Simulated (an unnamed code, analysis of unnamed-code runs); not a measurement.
## Vibrations at Be_In in InP (F-43m)

Aim: the vibrational modes that Be_In brings to InP (F-43m) at charge −1. Model: a cell of 64 host atoms with 1 In taken out and 1 Be put in, relaxed beforehand.

Main program and level: unnamed code; plane-wave PAW DFT, PBE; finite-displacement force constants among the atoms nearest to a defect, the others at rest.

### 1. The starting structure

The cell holds 64 atoms: 31 In, 32 P and 1 Be. Cell: a = 11.920 Å, b = 11.920 Å, c = 11.920 Å, α = 90.0°, β = 90.0°, γ = 90.0°. It derives from InP (space group F-43m). Nearest the centre at fractional (0.500, 0.500, 0.500): Be57 at 0.00 Å, P8 at 2.28 Å, P46 at 2.28 Å, P53 at 2.29 Å, P31 at 2.29 Å, In34 at 4.11 Å, In12 at 4.11 Å, In42 at 4.11 Å. The cell carries charge −1.

The cell's shortest repeat is 11.9 Å.

### 2. Vibrational modes, charge −1

Displacing only the atoms next to the defect is far cheaper than the whole cell and serves for modes that stay there; each atom costs up to six self-consistent solves.

The 5 atoms nearest to the defect's light atom are displaced in turn, the others stay at rest.

phon.qm1/input.yaml reads:

```yaml
crystal:
  lattice:
    - [11.91968084, 0.0, 0.0]
    - [0.0, 0.0, -11.91968084]
    - [0.0, 11.91968084, 0.0]
  atoms:
    - { symbol: In, position: [-7.098265e-05, 0.00014242664, -8.801886e-05] }
    - { symbol: In, position: [0.00033694133, 0.25088763887, 0.25056915085] }
    - { symbol: In, position: [0.25060866166, 0.00071271799, 0.25063528035] }
    - { symbol: In, position: [0.25061648901, 0.25077942622, 0.00040618227] }
    - { symbol: P, position: [0.1271333964, 0.12748815509, 0.37633455284] }
    - { symbol: P, position: [0.12714057885, 0.37657109381, 0.12709195476] }
    - { symbol: P, position: [0.37640276753, 0.1273776942, 0.12715741785] }
    - { symbol: P, position: [0.38934823813, 0.38972500538, 0.38936557602] }
    - { symbol: In, position: [-2.292795e-05, 0.0002963699, 0.49989069494] }
    - { symbol: In, position: [-0.0003815036, 0.2508365788, 0.74937671138] }
    - { symbol: In, position: [0.25059102103, -0.00016658755, 0.74924019766] }
    - { symbol: In, position: [0.25620528905, 0.25651185632, 0.49805592781] }
    - { symbol: P, position: [0.12521433182, 0.12537657071, 0.87475044739] }
    - { symbol: P, position: [0.12577803508, 0.37549507367, 0.62479948364] }
    - { symbol: P, position: [0.37524573375, 0.12598708288, 0.62465551066] }
    - { symbol: P, position: [0.37516656601, 0.37534728308, 0.87416223243] }
    - { symbol: In, position: [1.493866e-05, 0.50018816782, -3.115584e-05] }
    - { symbol: In, position: [-0.00040497038, 0.74963758969, 0.25057608013] }
    - { symbol: In, position: [0.25617674863, 0.49834752584, 0.25612019958] }
    - { symbol: In, position: [0.2506066885, 0.74965691539, -0.00043208911] }
    - { symbol: P, position: [0.12574910969, 0.62498835492, 0.37519188618] }
    - { symbol: P, position: [0.12521816483, 0.87505117749, 0.12522243019] }
    - { symbol: P, position: [0.37522792246, 0.62498073332, 0.12568357777] }
    - { symbol: P, position: [0.37512693886, 0.87435734244, 0.37516098692] }
    - { symbol: In, position: [-3.51019e-06, 0.5001442073, 0.49989869148] }
    - { symbol: In, position: [0.00034607287, 0.74953331619, 0.74925691721] }
    - { symbol: In, position: [0.25615012408, 0.50223000912, 0.74386952899] }
    - { symbol: In, position: [0.25611848444, 0.74400152586, 0.50197577976] }
    - { symbol: P, position: [0.12707502098, 0.62393503658, 0.87290796747] }
    - { symbol: P, position: [0.12704706131, 0.87310649334, 0.6235743662] }
    - { symbol: P, position: [0.38935747012, 0.61089011326, 0.61068299073] }
    - { symbol: P, position: [0.3763035414, 0.87314301346, 0.87282628226] }
    - { symbol: In, position: [0.49998457166, 0.00023811725, -3.601653e-05] }
    - { symbol: In, position: [0.49807028552, 0.256516562, 0.25624496841] }
    - { symbol: In, position: [0.74930356667, -0.00012953783, 0.25050899743] }
    - { symbol: In, position: [0.74933747421, 0.25088532947, -0.0003695001] }
    - { symbol: P, position: [0.62472591751, 0.12599093336, 0.37519068756] }
    - { symbol: P, position: [0.62477587823, 0.37553833179, 0.12584642034] }
    - { symbol: P, position: [0.87478570953, 0.12542806446, 0.12513685428] }
    - { symbol: P, position: [0.87408714081, 0.37539412321, 0.37519939351] }
    - { symbol: In, position: [0.49994812171, 0.00012730341, 0.49988793206] }
    - { symbol: In, position: [0.50196307762, 0.25637491852, 0.7437794153] }
    - { symbol: In, position: [0.7493650574, 0.00062687547, 0.74939976277] }
    - { symbol: In, position: [0.74377691788, 0.25633516467, 0.50202712307] }
    - { symbol: P, position: [0.62364652246, 0.12736313799, 0.872917294] }
    - { symbol: P, position: [0.6106179681, 0.38957980676, 0.61060490022] }
    - { symbol: P, position: [0.87292006631, 0.12731335299, 0.62366613797] }
    - { symbol: P, position: [0.87285074952, 0.37657067741, 0.87285819958] }
    - { symbol: In, position: [0.49993959148, 0.50010262079, -5.66958e-05] }
    - { symbol: In, position: [0.50191985746, 0.7440348909, 0.25611986794] }
    - { symbol: In, position: [0.74378634194, 0.50230320875, 0.25623905412] }
    - { symbol: In, position: [0.74933200096, 0.74947501415, 0.00037665983] }
    - { symbol: P, position: [0.61061913407, 0.61099358976, 0.38940105886] }
    - { symbol: P, position: [0.62361363334, 0.87307035535, 0.12702799361] }
    - { symbol: P, position: [0.87292983926, 0.62385816569, 0.12710352415] }
    - { symbol: P, position: [0.87284254139, 0.87317937538, 0.37623800489] }
    - { symbol: Be, position: [0.49997744787, 0.50027535649, 0.49997846272] }
    - { symbol: In, position: [0.49804545992, 0.74406937327, 0.74383645158] }
    - { symbol: In, position: [0.74380028367, 0.49826135663, 0.74378423995] }
    - { symbol: In, position: [0.74383395462, 0.74415963865, 0.49806012902] }
    - { symbol: P, position: [0.62470346393, 0.62491291673, 0.87419150725] }
    - { symbol: P, position: [0.62475012561, 0.87449538179, 0.62476674489] }
    - { symbol: P, position: [0.87419723585, 0.6249314983, 0.62464415661] }
    - { symbol: P, position: [0.87471749704, 0.8748815947, 0.87472175713] }
  host:
    repeats: [2, 2, 2]
    atoms:
      - { symbol: In, position: [0.0, 0.0, 0.0] }
      - { symbol: In, position: [0.0, 0.5, 0.5] }
      # ... 6 more atoms of the perfect host
total_charge: -1
basis:
  ecutwfc: 420
  xc_grid: 2
hamiltonian:
  xc: pbe
kpoints:
  mp_grid: { grid: [1, 1, 1] }
scf:
  occupations: { method: fermi_dirac, width: 0.01 }
  max_iter: 80
output: {}
checkpoint:
  read: "../qm1.relax_smeared.run"
  write: "../phon.qm1.run"
  compress: false
  write_wavefunctions: false
  write_every: 100000
phonons:
  supercell: [1, 1, 1]
  displaced_sites: [7, 30, 45, 52, 56]
```

Run with:

```bash
$ dft run input.yaml --threads 4 --pin off --max-ram 14131MiB --backend cpu --events-out ev --progress --plain --runs-dir out
```

Numbers of over 12 decimals in the logs are rounded to 6 here.

The program printed:

```text
[... repeated set-up lines and file paths are left out, and long positions are rounded to six places ...]
Engine: dft, aarch64-unknown-linux-gnu
Pseudopotentials: kind: paw
Pseudopotential: In, paw, valence charge 13, recommended cutoff 420 eV (normal), In.paw
Pseudopotential: P, paw, valence charge 5, recommended cutoff 420 eV (normal), P.paw
Pseudopotential: Be, paw, valence charge 2, recommended cutoff 420 eV (normal), Be.paw
Functional definition: PBE
  parameter kappa = 0.804
  parameter beta = 0.066725
  exchange = pbe_x(kappa = kappa, mu = beta*pi^2/3)
  correlation = pbe_c(beta = beta)
Crystal: 64 atoms, lattice volume = 1693.534 Å³
Basis set: ecut = 420 eV, 33059 PW (Γ), exchange–correlation on 160×160×160 points (8 copies of the dense FFT grid, shifted against one another)
Bands: 347, of which v1, the nominal top of the filled ones, is band 283 counted from 1 (282 counted from 0)
Symmetry: 1 space group operations
k-points: 1
Non-local potential: In, projectors of the file, l = 0: 2, l = 1: 2, l = 2: 2, l = 3: 2
Non-local potential: P, projectors of the file, l = 0: 2, l = 1: 2, l = 2: 2
Non-local potential: Be, projectors of the file, l = 0: 2, l = 1: 2, l = 2: 1
PAW form: soft (Blöchl's): semilocal exchange-correlation on the pseudo side does not see the compensation charge
PAW one-centre angular grid: In, 590 points (default); XC on 64 Gauss nodes
PAW one-centre angular grid: P, 110 points (default); XC on 64 Gauss nodes
PAW one-centre angular grid: Be, 110 points (default); XC on 64 Gauss nodes
Initial density: read from a saved state, or passed on in memory by an earlier SCF of this step, an earlier step, the calling program or the single point that the run made first
Initial wavefunctions: those read from a saved state, or passed on in memory by an earlier step or the calling program
Functional: x = pbe(κ = 0.804, μ = 0.219515), c = pbe(β = 0.066725)
iter 1 solved again at ethr=1.07e-11 eV; its pass at ethr=3.10e-3 eV (dr2=6.06e-8 eV) is discarded
SCF iter   1: F=—  HF=-197812.318087 eV  |F-HF|=—  |Δ(HF+E_count)|=         —  Δρ=1.63e-6  dr2=6.07e-8  ethr=1.07e-11  ⟨swp⟩=2.0  Hψ=967  notcnv=0
preconditioner: auto → Resta (q_TF=auto, 2.273 Å⁻¹)  ε∞=3.7  [insulator: Δε(μ)=0.438 eV  Ē_g=13.078 eV  σ=0.010 eV  W_gap=1.00  n_scr=340 (ndim 8)  ℏωp=21.5 eV  f_vac=0.023  D(μ)=0.00/eV (n_scr^D=0)  ε∞_Penn≈3.7]
SCF iter   2: F=—  HF=-197812.318087 eV  |F-HF|=—  |Δ(HF+E_count)|=   5.41e-8  Δρ=1.07e-6  dr2=2.79e-8  ethr=1.07e-11  ⟨swp⟩=2.0  Hψ=399  notcnv=0
SCF iter   3: F=—  HF=-197812.318087 eV  |F-HF|=—  |Δ(HF+E_count)|=   5.36e-8  Δρ=2.05e-7  dr2=1.57e-9  ethr=4.93e-12  ⟨swp⟩=2.0  Hψ=475  notcnv=0
SCF iter   4: F=—  HF=-197812.318087 eV  |F-HF|=—  |Δ(HF+E_count)|=   1.63e-9  Δρ=6.37e-8  dr2=2.04e-10  ethr=1.00e-12  ⟨swp⟩=2.0  Hψ=469  notcnv=0
SCF iter   5: F=-197812.318087 eV  HF=-197812.318087 eV  |F-HF|=5.82e-11  |Δ(HF+E_count)|=  8.73e-11  Δρ=2.95e-8  dr2=2.58e-11  ethr=1.00e-12  ⟨swp⟩=5.0  Hψ=1053  notcnv=0
SCF 1 converged in 5 iterations: F = -197812.318087 eV  dr2 = 2.58e-11
[...]
SCF 2 converged in 8 iterations: F = -197812.318076 eV  dr2 = 2.05e-12
[...]
SCF 3 converged in 7 iterations: F = -197812.318045 eV  dr2 = 2.48e-12
[...]
SCF 4 converged in 8 iterations: F = -197812.318074 eV  dr2 = 2.05e-12
[...]
SCF 5 converged in 7 iterations: F = -197812.318047 eV  dr2 = 2.52e-12
[...]
SCF 6 converged in 8 iterations: F = -197812.318051 eV  dr2 = 2.13e-12
[...]
SCF 7 converged in 7 iterations: F = -197812.318070 eV  dr2 = 2.34e-12
[...]
SCF 8 converged in 8 iterations: F = -197812.318075 eV  dr2 = 2.11e-12
[...]
SCF 9 converged in 7 iterations: F = -197812.318047 eV  dr2 = 2.52e-12
[...]
SCF 10 converged in 8 iterations: F = -197812.318041 eV  dr2 = 2.12e-12
[...]
SCF 11 converged in 7 iterations: F = -197812.318081 eV  dr2 = 2.40e-12
[...]
SCF 12 converged in 8 iterations: F = -197812.318079 eV  dr2 = 2.12e-12
[...]
SCF 13 converged in 7 iterations: F = -197812.318042 eV  dr2 = 2.57e-12
[...]
SCF 14 converged in 8 iterations: F = -197812.318073 eV  dr2 = 1.71e-12
[...]
SCF 27 converged in 7 iterations: F = -197812.318078 eV  dr2 = 2.33e-12
[...]
SCF 28 converged in 8 iterations: F = -197812.318076 eV  dr2 = 2.06e-12
[...]
SCF 29 converged in 7 iterations: F = -197812.318045 eV  dr2 = 2.43e-12
[...]
SCF 30 converged in 8 iterations: F = -197812.318083 eV  dr2 = 2.09e-12
[...]
SCF 31 converged in 7 iterations: F = -197812.318038 eV  dr2 = 2.51e-12
SCF converged after 5 iterations
Free energy (F): -197812.318087 eV
Harris-Foulkes:  -197812.318087 eV  (|F-HF|=5.82e-11)
Internal energy: -197812.318087 eV  (E = F + TS)
E sigma→0 (E₀):  -197812.318087 eV
Fermi energy:    6.506375 eV
--- Per-component energies (eV) ---
  E_band       = -1954.300267
  E_kinetic    = 9777.890540
  E_local      = -44835.254922  (includes V_loc(G=0)·N_el)
  E_nonlocal   = 12480.454139
  E_hartree    = 17669.300652
  E_xc         = -8639.470301
  E_vxc        = -5015.474670  (∫ρ·V_xc dr)
  E_paw        = -147115.472753  (= ΣΔE_a)
  E_vpaw       = -9700.517322  (= ΣTr[D̂ρ^β])
  E_aug_tail   = 0.000878  (compensation charges beyond the density's cutoff)
  E_ewald      = -37149.766321
  E_smearing   = -0.000000  (= −TS)
  E_closure    = -0.000000  (closes the sum)
  E_deformation_potential = -12.260798  (in the stress; not in F)
  Σ components = -197812.318087   (vs F -197812.318087, Δ=0.00e0)
--- Forces (eV/Å), atoms counted from 1 ---
  atom   1  In     0.00218711     0.00026602     0.00042666
  atom   2  In     0.00143661    -0.00194977     0.00225124
  [... 5 atoms left out ...]
  atom   8  P      0.00610594     0.00527962    -0.00375890
  [... 3 atoms left out ...]
  atom  12  In     0.00058856     0.00189327    -0.00000990
  [... 18 atoms left out ...]
  atom  31  P      0.00557643    -0.00800927     0.00751920
  [... 2 atoms left out ...]
  atom  34  In    -0.00050287    -0.00099855     0.00147309
  [... 7 atoms left out ...]
  atom  42  In    -0.00299520    -0.00148366     0.00115526
  [... 1 atom left out ...]
  atom  44  In     0.00003555    -0.00527239     0.00044258
  [... 1 atom left out ...]
  atom  46  P     -0.00755771    -0.00559758    -0.00709920
  [... 4 atoms left out ...]
  atom  51  In     0.00088165    -0.00051245     0.00281211
  [... 1 atom left out ...]
  atom  53  P     -0.00683713     0.00606975     0.00891849
  [... 3 atoms left out ...]
  atom  57  Be     0.00079572     0.00166606    -0.00120129
  [... 7 atoms left out ...]
  max |Σ_I F_I| component: 2.68e-7 eV/Å
--- Band table (eV) ---
  k-point 0: bands = ["-8.0519", "-8.0518", "-8.0518", "-8.0244", [... 339 left out ...] "11.1583", "11.2218", "11.2219", "11.2284"]
--- Phonons: 30 displaced members + reference (amplitude 0.0025 Å, Σ member SCF iterations 225) ---
  symmetry images taken by strict's conditions (phonons.symmetry_images: auto; settled by no image being taken that strict refuses)
  force constants formed among 5 of 64 sites (P 7, P 30, P 45, P 52, Be 56); the other 59 at rest. The modes move the named sites alone.
  the frequencies, the zero-point energy and the sums are of the block with the acoustic sum rule laid on its rows. Row sums over every site: 6.8e-5 eV/Å² at the most
  transpose residual: 4.8e-5 eV/Å²
  largest component of a force at the reference: 8.9e-3 eV/Å on a named site, 5.3e-3 eV/Å on a site at rest
  frequencies among the named sites at Γ of the cell (cm⁻¹): 211.53 211.55 211.57 264.41 264.45 264.46 281.86 281.88 281.97 282.82 282.86 283.12 422.70 422.80 423.62
  unstable modes among the named sites: 0
  frequencies as built, with no sum rule (cm⁻¹): 211.53 211.55 211.57 264.40 264.45 264.46 281.86 281.88 281.97 282.82 282.86 283.12 422.70 422.80 423.62
  zero-point energy: 0.272245 eV/cell   skipped modes (ω ≤ 0): 0
  not written: the harmonic force-constant file, the file of eigenvectors (these modes' are written with the force constants), the density of states and the dispersion, which are of every site
```

Run time: 12 min. Hardware: 4 threads of Arm Neoverse N1, shared host; peak memory 2.1 GiB.

In the SCF lines HF is the Harris–Foulkes energy and dr2 the Hartree energy of the density residual, in eV; the loop may stop once dr2 is under the threshold and the program's other checks hold. Hψ counts applications of the Hamiltonian.

Frequencies (cm⁻¹): 212, 212, 212, 264, 264, 264, 282, 282, 282, 283, 283, 283, 423, 423, 424.

The highest modes, neighbours within 0.3 cm⁻¹ together, with the atoms that hold the largest share of the mass-weighted motion:

| mode (cm⁻¹) | modes | mostly on | share |
| --- | --- | --- | --- |
| 424 | 1 | Be57 | 0.84 |
| 423 | 2 | Be57 | 0.84 |
| 283 | 3 | 4 P atoms | 1.00 |
| 282 | 3 | 4 P atoms | 1.00 |
| 264 | 3 | 4 P atoms | 1.00 |

Displacements in the mode at 424 cm⁻¹, the longest set to 1:

| atom | x | y | z |
| --- | --- | --- | --- |
| Be57 | -0.56 | -0.55 | 0.62 |
| P8 | 0.10 | 0.10 | -0.11 |
| P53 | 0.06 | 0.01 | -0.06 |
| P31 | 0.01 | 0.06 | -0.06 |
| P46 | 0.06 | 0.05 | -0.02 |

### 3. Summary of results

```yaml
atoms_displaced: 5
highest_modes: 424, 423 (2 modes), 283 (3 modes), 282 (3 modes) cm⁻¹
highest_mode_lies_on: Be57, share 0.84
```

The highest mode among the displaced atoms lies at 424 cm⁻¹, with a share of 0.84 on Be57. More than 3 % above the host's highest zone-centre mode (320 cm⁻¹, from a linear-response run of the host's unit cell, which may be at another functional or a lower cutoff, so it is good to some per cent) lie 424 cm⁻¹ (Be57), 423 cm⁻¹ (2 modes, Be57). A mode above the host's spectrum can't spread into the crystal, and holding atoms can only lower the highest mode, so that one is local unless the host has higher modes off the zone centre. In the relaxed cell the nearest neighbours of Be57 are P8 at 2.28 Å, P53 at 2.28 Å and P31 at 2.28 Å. Limits: harmonic modes at zero temperature, the far atoms held, one cell of 64 atoms sampled at the zone centre, and PBE's own bond lengths, which move frequencies by a few per cent.

[Logs are printed without paths, hosts, clocks, repeated set-up lines and the standing remarks that a program may print on its own settings, such as how far it seeks lower states.]

[Hosts, paths, dates, database ids (printed as entryN), source tags and the programs' standing remarks are cut or masked in the printed files.]

[For some hosts the program warned that the k-mesh of the response run may be too coarse for force constants and the static dielectric constant; such warnings are not shown here.]
